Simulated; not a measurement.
# λ, α²F and ρ(T) of BaZnPd in the AlB2 type

Wanted: the electron–phonon coupling λ, α²F(ω) and the phonon-limited resistivity of BaZnPd in the AlB2 type, on meshes from cheap to dear.

Method: DFT PBE, scalar-relativistic, plane waves, PAW; PAW set soft_1.

The structure was built from a prototype and need not be the compound's stable phase.

## (1) The starting structure

It takes space group P-6m2 (No. 187, hexagonal). The conventional cell has a = 4.678 Å, b = 4.678 Å, c = 4.912 Å, α = 90.00°, β = 90.00°, γ = 120.00°. Ba has 6 Pd at 3.65 Å and 6 Zn at 3.65 Å nearest. Zn has 3 Pd at 2.70 Å and 6 Ba at 3.65 Å nearest. Nearest to Pd lie 3 Zn at 2.70 Å and 6 Ba at 3.65 Å. Farther neighbours are not listed.

## (2) Relaxation

The structure is brought to rest under this functional.

input.yaml

```yaml
crystal:
  lattice:
    - [4.67809, 0.0, 0.0]
    - [-2.33905, 4.05135, 0.0]
    - [0.0, 0.0, 4.912]
  atoms:
    - { symbol: Ba, position: [0.0, 0.0, 0.0] }
    - { symbol: Zn, position: [0.33333333, 0.66666667, 0.5] }
    - { symbol: Pd, position: [0.66666667, 0.33333333, 0.5] }
kpoints:
  mp_grid: { grid: [9, 9, 6] }
hamiltonian:
  xc: pbe
  pseudopotentials: { kind: paw, paw: { folder: soft_1 } }
scf:
  occupations: { method: gaussian, width: 0.1 }
output:
  forces: true
  stress: true
  eigenvalues: true
relax:
  adjacent_minimum: "off"
  f_tol: 0.005
  max_steps: 80
  cell: { stress_tol: 0.05 }
```

On the command line:

```sh
> dft run input.yaml --threads 4 --pin off --max-ram 12288MiB --backend cpu --events-out ev --progress --plain --runs-dir out
```

Numbers of over 12 decimals in the logs are rounded to 6 here.

What it wrote:

```text
Engine: dft, aarch64-unknown-linux-gnu
Pseudopotentials: kind: paw
Pseudopotential: Ba, paw, valence charge 10, recommended cutoff 420 eV (normal), soft_1/Ba.paw
Pseudopotential: Zn, paw, valence charge 12, recommended cutoff 420 eV (normal), soft_1/Zn.paw
Pseudopotential: Pd, paw, valence charge 18, recommended cutoff 420 eV (normal), soft_1/Pd.paw
Functional definition: PBE
  parameter kappa = 0.804
  parameter beta = 0.066725
  exchange = pbe_x(kappa = kappa, mu = beta*pi^2/3)
  correlation = pbe_c(beta = beta)
Crystal: 3 atoms, lattice volume = 93.095 Å³
Basis set: ecut = 420 eV, 1847 PW (Γ), exchange–correlation on 64×64×72 points (8 copies of the dense FFT grid, shifted against one another)
Bands: 24, of which v1, the nominal top of the filled ones, is band 20 counted from 1 (19 counted from 0)
Symmetry: 12 space group operations
Space group: P-6m2 (ITA 187), of the structure as read, at distance tolerance 4.5e-5 Å
k-points: 48 of 486 (time reversal used)
Non-local potential: Ba, projectors of the file, l = 0: 3, l = 1: 2, l = 2: 2, l = 3: 2
Non-local potential: Zn, projectors of the file, l = 0: 2, l = 1: 2, l = 2: 3, l = 3: 1
Non-local potential: Pd, projectors of the file, l = 0: 2, l = 1: 2, l = 2: 2, l = 3: 1
PAW form: soft (Blöchl's): semilocal exchange-correlation on the pseudo side does not see the compensation charge
PAW one-centre angular grid: Ba, 194 points (default); XC on 64 Gauss nodes
PAW one-centre angular grid: Zn, 590 points (default); XC on 64 Gauss nodes
PAW one-centre angular grid: Pd, 590 points (default); XC on 64 Gauss nodes
Initial density: superposition of atomic densities (chi_scale 0.1, normalization cell, long waves kept (reshape's long-wave potential 0.00 eV rms))
Initial wavefunctions: pseudopotential atomic-orbital guess
Functional: x = pbe(κ = 0.804, μ = 0.219515), c = pbe(β = 0.066725)
SCF iter   1: F=—  HF=-16263.859365 eV  |F-HF|=—  |Δ(HF+E_count)|=         —  Δρ=3.93e-1  dr2=3.15e2  ethr=3.10e-3  ⟨swp⟩=9.5  Hψ=6910  notcnv=0
preconditioner: auto → Kerker (q_TF=auto, 2.370 Å⁻¹)  [metal: Δε(μ)=0.012 eV  Ē_g=8.090 eV  σ=0.100 eV  W_gap=0.07  n_scr=20 (ndim 8)  ℏωp=21.1 eV  f_vac=0.000  D(μ)=4.71/eV (n_scr^D=52)]
SCF iter   2: F=—  HF=-16243.033342 eV  |F-HF|=—  |Δ(HF+E_count)|=    2.08e1  Δρ=3.05e-2  dr2=4.74e-1  ethr=3.10e-3  ⟨swp⟩=4.9  Hψ=3535  notcnv=0
SCF iter   3: F=—  HF=-16243.052180 eV  |F-HF|=—  |Δ(HF+E_count)|=   1.88e-2  Δρ=1.42e-2  dr2=1.77e-1  ethr=1.18e-3  ⟨swp⟩=2.1  Hψ=2686  notcnv=0  defer=1
SCF iter   4: F=—  HF=-16243.063037 eV  |F-HF|=—  |Δ(HF+E_count)|=   1.09e-2  Δρ=3.43e-3  dr2=2.73e-2  ethr=4.42e-4  ⟨swp⟩=2.4  Hψ=2456  notcnv=0  defer=2
SCF iter   5: F=—  HF=-16243.059070 eV  |F-HF|=—  |Δ(HF+E_count)|=   3.97e-3  Δρ=1.50e-3  dr2=5.73e-3  ethr=6.82e-5  ⟨swp⟩=1.9  Hψ=1313  notcnv=0  defer=2
SCF iter   6: F=—  HF=-16243.058707 eV  |F-HF|=—  |Δ(HF+E_count)|=   3.63e-4  Δρ=1.60e-3  dr2=2.05e-3  ethr=1.43e-5  ⟨swp⟩=2.0  Hψ=1678  notcnv=0  defer=2
SCF iter   7: F=—  HF=-16243.058028 eV  |F-HF|=—  |Δ(HF+E_count)|=   6.79e-4  Δρ=3.20e-4  dr2=1.94e-4  ethr=5.13e-6  ⟨swp⟩=2.0  Hψ=1494  notcnv=0  defer=2
SCF iter   8: F=—  HF=-16243.058034 eV  |F-HF|=—  |Δ(HF+E_count)|=   5.66e-6  Δρ=1.39e-4  dr2=1.69e-5  ethr=4.85e-7  ⟨swp⟩=2.2  Hψ=1922  notcnv=0  defer=3
SCF iter   9: F=—  HF=-16243.058044 eV  |F-HF|=—  |Δ(HF+E_count)|=   1.03e-5  Δρ=2.93e-5  dr2=1.99e-6  ethr=4.23e-8  ⟨swp⟩=2.0  Hψ=1880  notcnv=0  defer=2
SCF iter  10: F=—  HF=-16243.058044 eV  |F-HF|=—  |Δ(HF+E_count)|=   4.77e-8  Δρ=1.43e-5  dr2=3.87e-7  ethr=4.98e-9  ⟨swp⟩=2.8  Hψ=1737  notcnv=0  defer=2
SCF iter  11: F=-16243.058044 eV  HF=-16243.058044 eV  |F-HF|=8.20e-9  |Δ(HF+E_count)|=   1.84e-8  Δρ=4.71e-6  dr2=3.47e-8  ethr=2.50e-10  ⟨swp⟩=8.3  Hψ=5959  notcnv=0
SCF 1 converged in 11 iterations: F = -16243.058044 eV  dr2 = 3.47e-8
  greatest PAW one-centre occupation: 0.999 electrons in one spin orbital (limit 2), on the Pd atom at site 2 (counted from 0), in its partial waves of l = 0
relax step   1: F+E_penalty+E_count = -16243.05804404 eV  Δ(F+E_penalty+E_count) = +0.000e0 eV  max|allowed force component| = 2.332e-17 eV/Å  Δτ_max = 0.0000 Å  P = -4.196 GPa  Ω = 93.095 Å³  (11 SCF iters, dr2 threshold 1.00e-7 eV, accepted)
Crystal: 3 atoms, lattice volume = 83.723 Å³
Basis set: ecut = 420 eV, 1629 PW (Γ), exchange–correlation on 64×64×72 points (8 copies of the dense FFT grid, shifted against one another)
Initial density: handed on by an earlier stage of this run
Initial wavefunctions: those handed on with the density
iter 1 solved again at ethr=2.09e-3 eV; its pass at ethr=3.10e-3 eV (dr2=8.37e-1 eV) is discarded
SCF iter   1: F=—  HF=-16243.350536 eV  |F-HF|=—  |Δ(HF+E_count)|=         —  Δρ=2.23e-2  dr2=8.49e-1  ethr=2.09e-3  ⟨swp⟩=1.0  Hψ=6671  notcnv=0
preconditioner: auto → Kerker (q_TF=auto, 2.412 Å⁻¹)  [metal: Δε(μ)=0.030 eV  Ē_g=7.935 eV  σ=0.100 eV  W_gap=0.17  n_scr=20 (ndim 8)  ℏωp=22.2 eV  f_vac=0.000  D(μ)=2.03/eV (n_scr^D=20)]
SCF iter   2: F=—  HF=-16243.252851 eV  |F-HF|=—  |Δ(HF+E_count)|=   9.77e-2  Δρ=8.56e-3  dr2=1.64e-1  ethr=2.09e-3  ⟨swp⟩=1.9  Hψ=1307  notcnv=0
SCF iter   3: F=—  HF=-16243.227263 eV  |F-HF|=—  |Δ(HF+E_count)|=   2.56e-2  Δρ=2.72e-3  dr2=1.69e-2  ethr=4.11e-4  ⟨swp⟩=1.0  Hψ=1537  notcnv=0
SCF iter   4: F=—  HF=-16243.224904 eV  |F-HF|=—  |Δ(HF+E_count)|=   2.36e-3  Δρ=2.24e-3  dr2=2.65e-3  ethr=4.22e-5  ⟨swp⟩=2.0  Hψ=1729  notcnv=0
SCF iter   5: F=—  HF=-16243.223606 eV  |F-HF|=—  |Δ(HF+E_count)|=   1.30e-3  Δρ=5.62e-4  dr2=3.38e-4  ethr=6.62e-6  ⟨swp⟩=2.0  Hψ=1500  notcnv=0
SCF iter   6: F=—  HF=-16243.223556 eV  |F-HF|=—  |Δ(HF+E_count)|=   5.05e-5  Δρ=1.27e-4  dr2=2.63e-5  ethr=8.46e-7  ⟨swp⟩=2.1  Hψ=1770  notcnv=0
SCF iter   7: F=—  HF=-16243.223549 eV  |F-HF|=—  |Δ(HF+E_count)|=   7.04e-6  Δρ=5.00e-5  dr2=1.92e-6  ethr=6.58e-8  ⟨swp⟩=2.0  Hψ=1870  notcnv=0
SCF iter   8: F=-16243.223548 eV  HF=-16243.223549 eV  |F-HF|=1.04e-7  |Δ(HF+E_count)|=   1.37e-7  Δρ=1.17e-5  dr2=2.40e-7  ethr=7.50e-10  ⟨swp⟩=6.7  Hψ=5637  notcnv=0
SCF 2 converged in 8 iterations: F = -16243.223548 eV  dr2 = 2.40e-7
relax step   2: F+E_penalty+E_count = -16243.22354848 eV  Δ(F+E_penalty+E_count) = -1.655e-1 eV  max|allowed force component| = 8.327e-17 eV/Å  Δτ_max = 0.0000 Å  P = -0.988 GPa  Ω = 83.723 Å³  energy of the carried Pulay correction = +2.129e-3 eV  (8 SCF iters, dr2 threshold 3.00e-7 eV, accepted)
Crystal: 3 atoms, lattice volume = 80.928 Å³
Basis set: ecut = 420 eV, 1605 PW (Γ), exchange–correlation on 64×64×72 points (8 copies of the dense FFT grid, shifted against one another)
iter 1 solved again at ethr=1.77e-4 eV; its pass at ethr=3.10e-3 eV (dr2=7.08e-2 eV) is discarded
SCF iter   1: F=—  HF=-16243.244842 eV  |F-HF|=—  |Δ(HF+E_count)|=         —  Δρ=6.61e-3  dr2=7.08e-2  ethr=1.77e-4  ⟨swp⟩=1.0  Hψ=7150  notcnv=0
preconditioner: auto → Kerker (q_TF=auto, 2.426 Å⁻¹)  [metal: Δε(μ)=0.078 eV  Ē_g=8.128 eV  σ=0.100 eV  W_gap=0.41  n_scr=20 (ndim 8)  ℏωp=22.6 eV  f_vac=0.000  D(μ)=1.60/eV (n_scr^D=8)]
SCF iter   2: F=—  HF=-16243.234553 eV  |F-HF|=—  |Δ(HF+E_count)|=   1.03e-2  Δρ=3.22e-3  dr2=5.57e-3  ethr=1.77e-4  ⟨swp⟩=2.0  Hψ=1507  notcnv=0
SCF iter   3: F=—  HF=-16243.233584 eV  |F-HF|=—  |Δ(HF+E_count)|=   9.68e-4  Δρ=1.17e-3  dr2=1.85e-3  ethr=1.39e-5  ⟨swp⟩=2.0  Hψ=1807  notcnv=0
SCF iter   4: F=—  HF=-16243.233088 eV  |F-HF|=—  |Δ(HF+E_count)|=   4.96e-4  Δρ=3.57e-4  dr2=1.69e-4  ethr=4.62e-6  ⟨swp⟩=2.2  Hψ=1602  notcnv=0
SCF iter   5: F=—  HF=-16243.233049 eV  |F-HF|=—  |Δ(HF+E_count)|=   3.95e-5  Δρ=2.73e-4  dr2=3.91e-5  ethr=4.24e-7  ⟨swp⟩=2.0  Hψ=1782  notcnv=0
SCF iter   6: F=—  HF=-16243.233029 eV  |F-HF|=—  |Δ(HF+E_count)|=   1.95e-5  Δρ=6.20e-5  dr2=3.35e-6  ethr=9.77e-8  ⟨swp⟩=2.0  Hψ=1632  notcnv=0
SCF iter   7: F=-16243.233030 eV  HF=-16243.233030 eV  |F-HF|=2.10e-8  |Δ(HF+E_count)|=   2.83e-7  Δρ=1.32e-5  dr2=1.71e-7  ethr=7.50e-10  ⟨swp⟩=5.2  Hψ=6464  notcnv=0
SCF 3 converged in 7 iterations: F = -16243.233030 eV  dr2 = 1.71e-7
relax step   3: F+E_penalty+E_count = -16243.23302976 eV  Δ(F+E_penalty+E_count) = -9.481e-3 eV  max|allowed force component| = 2.564e-17 eV/Å  Δτ_max = 0.0000 Å  P = +0.327 GPa  Ω = 80.928 Å³  energy of the carried Pulay correction = +2.801e-3 eV  (7 SCF iters, dr2 threshold 3.00e-7 eV, accepted)
[...]
relax step   4: F+E_penalty+E_count = -16243.23362934 eV  Δ(F+E_penalty+E_count) = -5.996e-4 eV  max|allowed force component| = 7.401e-17 eV/Å  Δτ_max = 0.0000 Å  P = +0.016 GPa  Ω = 81.440 Å³  energy of the carried Pulay correction = +2.672e-3 eV  (6 SCF iters, dr2 threshold 3.00e-7 eV, accepted)
Basis set: ecut = 420 eV, 1605 PW (Γ), exchange–correlation on 64×64×64 points (8 copies of the dense FFT grid, shifted against one another)
Initial wavefunctions: pseudopotential atomic-orbital guess (no wavefunctions were taken with the density)
iter 1 solved again at ethr=2.39e-6 eV; its pass at ethr=3.10e-3 eV (dr2=9.58e-4 eV) is discarded
SCF iter   1: F=—  HF=-16243.230753 eV  |F-HF|=—  |Δ(HF+E_count)|=         —  Δρ=2.67e-4  dr2=1.73e-5  ethr=2.39e-6  ⟨swp⟩=2.6  Hψ=8158  notcnv=0
preconditioner: auto → Kerker (q_TF=auto, 2.423 Å⁻¹)  [metal: Δε(μ)=0.049 eV  Ē_g=8.172 eV  σ=0.100 eV  W_gap=0.26  n_scr=20 (ndim 8)  ℏωp=22.5 eV  f_vac=0.000  D(μ)=1.47/eV (n_scr^D=8)]
SCF iter   2: F=—  HF=-16243.230759 eV  |F-HF|=—  |Δ(HF+E_count)|=   6.55e-6  Δρ=3.34e-4  dr2=4.14e-5  ethr=4.32e-8  ⟨swp⟩=2.0  Hψ=1740  notcnv=0
SCF iter   3: F=—  HF=-16243.230765 eV  |F-HF|=—  |Δ(HF+E_count)|=   5.43e-6  Δρ=4.55e-5  dr2=8.17e-7  ethr=4.32e-8  ⟨swp⟩=2.0  Hψ=1490  notcnv=0
SCF iter   4: F=—  HF=-16243.230768 eV  |F-HF|=—  |Δ(HF+E_count)|=   2.85e-6  Δρ=2.14e-5  dr2=2.50e-7  ethr=2.04e-9  ⟨swp⟩=2.0  Hψ=1729  notcnv=0
SCF iter   5: F=—  HF=-16243.230768 eV  |F-HF|=—  |Δ(HF+E_count)|=   3.67e-7  Δρ=2.14e-5  dr2=3.47e-7  ethr=6.25e-10  ⟨swp⟩=2.2  Hψ=2111  notcnv=0
SCF iter   6: F=—  HF=-16243.230768 eV  |F-HF|=—  |Δ(HF+E_count)|=   2.11e-8  Δρ=3.19e-6  dr2=5.34e-9  ethr=6.25e-10  ⟨swp⟩=2.6  Hψ=1969  notcnv=0
SCF iter   7: F=—  HF=-16243.230768 eV  |F-HF|=—  |Δ(HF+E_count)|=   3.46e-9  Δρ=6.91e-7  dr2=8.73e-10  ethr=1.34e-11  ⟨swp⟩=2.0  Hψ=1491  notcnv=0
SCF iter   8: F=—  HF=-16243.230768 eV  |F-HF|=—  |Δ(HF+E_count)|=  4.73e-11  Δρ=2.35e-7  dr2=9.33e-11  ethr=2.18e-12  ⟨swp⟩=2.4  Hψ=1537  notcnv=0
SCF iter   9: F=-16243.230768 eV  HF=-16243.230768 eV  |F-HF|=9.09e-12  |Δ(HF+E_count)|=  7.28e-12  Δρ=9.37e-8  dr2=1.14e-11  ethr=1.00e-12  ⟨swp⟩=5.9  Hψ=5215  notcnv=0
SCF 5 converged in 9 iterations: F = -16243.230768 eV  dr2 = 1.14e-11
relax step   5: F+E_penalty+E_count = -16243.23076809 eV  Δ(F+E_penalty+E_count) = +2.861e-3 eV  max|allowed force component| = 8.018e-17 eV/Å  Δτ_max = 0.0000 Å  P = +0.018 GPa  Ω = 81.440 Å³  stress off target by 3.44e-2 GPa  SCF on the basis re-selected at this cell (its energy is not comparable with the rows above)  (9 SCF iters)
basis re-selected at this cell: Δ(F+E_penalty+E_count) = +2.861e-3 eV, ΔP = +0.002 GPa vs the last step (what re-selecting the basis moved, of the pressure what is left beyond the Pulay correction that the steps carried, after the strain that the cell walked since its last selection, with what the two solves' SCF thresholds leave and, on support functions, any second-order correction that the steps lacked; it is no measure of the basis error at this ecutwfc). The dense FFT grid was sized anew with the basis: this SCF ran on 32×32×32 points, the steps before it on 32×32×36, so part of this shift can come from that change (see relax.cell in the input reference). [rest of the remark cut]
SCF converged after 9 iterations
Free energy (F): -16243.230768 eV
Harris-Foulkes:  -16243.230768 eV  (|F-HF|=9.09e-12)
Internal energy: -16243.223393 eV  (E = F + TS)
E sigma→0 (E₀):  -16243.227081 eV
Entropy (-TS):   -0.007375 eV (-2.458 meV/atom)
Fermi energy:    10.135185 eV
--- Per-component energies (eV) ---
  E_band       = -305.879651
  E_kinetic    = 758.120333
  E_local      = -5559.420889  (includes V_loc(G=0)·N_el)
  E_nonlocal   = 1280.125945
  E_hartree    = 2228.201217
  E_xc         = -414.660241
  E_vxc        = -353.506531  (∫ρ·V_xc dr)
  E_paw        = -10902.974473  (= ΣΔE_a)
  E_vpaw       = -887.601161  (= ΣTr[D̂ρ^β])
  E_aug_tail   = -0.000024  (compensation charges beyond the density's cutoff)
  E_ewald      = -3632.615262
  E_smearing   = -0.007375  (= −TS)
  E_closure    = -0.000000  (closes the sum)
  Σ components = -16243.230768   (vs F -16243.230768, Δ=0.00e0)
--- Forces (eV/Å), atoms counted from 1 ---
  atom   1  Ba    -0.00000000    -0.00000000    -0.00000000
  atom   2  Zn     0.00000000     0.00000000     0.00000000
  atom   3  Pd     0.00000000     0.00000000    -0.00000000
  max |Σ_I F_I| component: 1.85e-16 eV/Å
--- Stress (GPa, compression-positive) ---
        0.034370       0.000000      -0.000000
        0.000000       0.034370       0.000000
       -0.000000       0.000000      -0.016022
  P = ⅓ Tr σ = 0.0176 GPa (0.176 kbar)
--- Band table (eV; the first three rows and the last of 48) ---
  k-point 0: bands = [... 16 lower, 7.2791, 7.6881, 7.6881, 11.4564, 11.5327, 11.5327, 12.1384, 14.1255]
  k-point 1: bands = [... 16 lower, 7.3668, 7.6846, 7.6846, 10.5729, 11.7599, 11.7599, 12.5681, 14.1561]
  k-point 2: bands = [... 16 lower, 7.6037, 7.6479, 7.6479, 9.1621, 12.4055, 12.4055, 13.5817, 13.6779]
  k-point 47: bands = [... 16 lower, 7.6244, 7.8630, 8.1348, 8.3771, 10.6137, 10.9320, 11.1895, 14.8032]
--- Relaxed structure (4 steps of the walk, 4 accepted, 1 SCFs on fresh bases) ---
  F+E_penalty+E_count = -16243.23076809 eV   max|allowed force component| = 8.018e-17 eV/Å   (the final SCF, on the basis selected at the relaxed cell)
  cell:  # Å, volume = 81.4397 Å³
    - [4.527046, 2.793543647505982e-6, 0]
    - [-2.263526, 3.920536, 7.356813115187878e-18]
    - [0, 8.919669288324142e-18, 4.588552]
  atoms:
    - { symbol: Ba, position: [0, 0, 0] }
    - { symbol: Zn, position: [0.333333, 0.666667, 0.5] }
    - { symbol: Pd, position: [0.666667, 0.333333, 0.5] }
```

Wall time 20 s (4 threads of Arm Neoverse V1, shared host); peak memory 0.46 GiB; 76 s of CPU time.

Step by step:

```
step  energy less that of the first step (eV)  largest force component (eV/Å)  pressure (GPa)  volume (Å³)
   1                                   0.0000                          0.0000           -4.20        93.10
   2                                  -0.1655                          0.0000           -0.99        83.72
   3                                  -0.1750                          0.0000            0.33        80.93
   4                                  -0.1756                          0.0000            0.02        81.44
  5*                                  -0.1727                          0.0000            0.02        81.44
```

Relaxation steps marked * repeat the geometry before them on a plane-wave basis chosen anew for their cell, so energy and pressure can jump there.

Forces are held to the 12 operations that the run works with; a distortion that breaks them can't arise in this run.

| conventional cell, symmetrised | before | after | change |
| --- | --- | --- | --- |
| a (Å) | 4.678 | 4.527 | -3.2 % |
| b (Å) | 4.678 | 4.527 | -3.2 % |
| c (Å) | 4.912 | 4.589 | -6.6 % |
| volume (Å³/atom) | 31.03 | 27.15 | -12.5 % |

Final coordinates:

```xyz
3
Lattice="4.5270 0.0000 0.0000 -2.2635 3.9205 0.0000 0.0000 0.0000 4.5886" Properties=species:S:1:pos:R:3 pbc="T T T"
Ba    0.0000    0.0000    0.0000
Zn    0.0000    2.6137    2.2943
Pd    2.2635    1.3068    2.2943
```

Numbers from this step:

```
pressure          : 0.01757 GPa
volume per atom   : 27.15 Å³/atom
metallic on mesh  : yes
gap on the k-mesh : 0 eV
```

The largest force is now zero by symmetry and the largest stress component 0.034 GPa.

## (3) Relaxation

The relaxation is repeated from the new cell as a check.

input.yaml, the sections that differ from step 2:

```yaml
crystal:
  lattice:
    - [4.5270463068, 2.7935e-06, 0.0]
    - [-2.2635255727, 3.920535709, 0.0]
    - [0.0, 0.0, 4.5885516857]
  atoms:
    - { symbol: Ba, position: [0.0, 0.0, 0.0] }
    - { symbol: Zn, position: [0.3333333333, 0.6666666667, 0.5] }
    - { symbol: Pd, position: [0.6666666667, 0.3333333333, 0.5] }
# kpoints, hamiltonian, scf, output, relax: as in step 2
```

What it wrote:

```text
[the first part of the log is left out]
  E_vxc        = -353.506525  (∫ρ·V_xc dr)
  E_paw        = -10902.974511  (= ΣΔE_a)
  E_vpaw       = -887.601257  (= ΣTr[D̂ρ^β])
  E_aug_tail   = -0.000024  (compensation charges beyond the density's cutoff)
  E_ewald      = -3632.615262
  E_smearing   = -0.007375  (= −TS)
  E_closure    = -0.000000  (closes the sum)
  Σ components = -16243.230768   (vs F -16243.230768, Δ=0.00e0)
[...]
--- Stress (GPa, compression-positive) ---
        0.034371      -0.000000      -0.000000
       -0.000000       0.034371      -0.000000
       -0.000000      -0.000000      -0.016026
  P = ⅓ Tr σ = 0.0176 GPa (0.176 kbar)
--- Band table (eV; the first three rows and the last of 48) ---
[...]
--- Relaxed structure (1 steps of the walk, 1 accepted, 1 SCFs on fresh bases) ---
[...]
cell:  # Å, volume = 81.4397 Å³
    - [4.527046, 2.7935335062280524e-6, 0.0]
    - [-2.263526, 3.920536, 0.0]
    - [0.0, 0.0, 4.5885516857]
  atoms:
    - { symbol: Ba, position: [0.0, 0.0, 0.0] }
    - { symbol: Zn, position: [0.333333, 0.666667, 0.500000] }
    - { symbol: Pd, position: [0.666667, 0.333333, 0.500000] }
```

The job ended after 8.1 s (4 threads; peak memory 0.43 GiB; 31 s of CPU time).

Little changed from the start: no atom moved by 0.005 Å and no cell edge by 0.1 %.

The largest force is now zero by symmetry and the largest stress component 0.034 GPa.

## (4) Relaxing tightly for phonons

No force is left; the cell is relaxed once more with another smearing and tight thresholds.

input.yaml: that of step 3 with these lines changed.

```diff
@@ -15,3 +15,3 @@
 scf:
-  occupations: { method: gaussian, width: 0.1 }
+  occupations: { method: methfessel_paxton, width: 0.2 }
 output:
@@ -22,4 +22,4 @@
   adjacent_minimum: "off"
-  f_tol: 0.005
-  max_steps: 80
-  cell: { stress_tol: 0.05 }
+  f_tol: 0.001
+  max_steps: 60
+  cell: { stress_tol: 0.01 }
```

What it wrote:

```text
[the first part of the log is left out]
  E_vxc        = -353.500522  (∫ρ·V_xc dr)
  E_paw        = -10902.983002  (= ΣΔE_a)
  E_vpaw       = -887.616857  (= ΣTr[D̂ρ^β])
  E_aug_tail   = -0.000025  (compensation charges beyond the density's cutoff)
  E_ewald      = -3633.322576
  E_smearing   = -0.000791  (= −TS)
  E_closure    = 0.000000  (closes the sum)
  Σ components = -16243.227651   (vs F -16243.227651, Δ=0.00e0)
[...]
--- Stress (GPa, compression-positive) ---
       -0.000138      -0.000000      -0.000000
       -0.000000      -0.000138      -0.000000
       -0.000000      -0.000000       0.000042
  P = ⅓ Tr σ = -0.0001 GPa (-0.001 kbar)
--- Band table (eV; the first three rows and the last of 48) ---
[...]
--- Relaxed structure (3 steps of the walk, 3 accepted, 1 SCFs on fresh bases) ---
[...]
cell:  # Å, volume = 81.4499 Å³
    - [4.529405, 2.794988923187396e-6, 0]
    - [-2.264705, 3.922578, 0]
    - [0, 0, 4.584347]
  atoms:
    - { symbol: Ba, position: [0, 0, 0] }
    - { symbol: Zn, position: [0.333333, 0.666667, 0.5] }
    - { symbol: Pd, position: [0.666667, 0.333333, 0.5] }
```

Wall time 13 s (4 threads); peak memory 0.43 GiB; 51 s of CPU time.

Little changed from the start: no atom moved by 0.005 Å and no cell edge by 0.1 %.

This step gave:

| Property | Result |
| --- | --- |
| pressure | -7.78e-5 GPa |

The largest force is now zero by symmetry and the largest stress component 1.4e-4 GPa, small enough for phonons.

[end of part 1 of 3]

[Logs are printed without paths, hosts, clocks, repeated set-up lines and the standing remarks that a program may print on its own settings, such as how far it seeks lower states.]

[Hosts, paths, dates, database ids (printed as entryN), source tags and the programs' standing remarks are cut or masked in the printed files.]
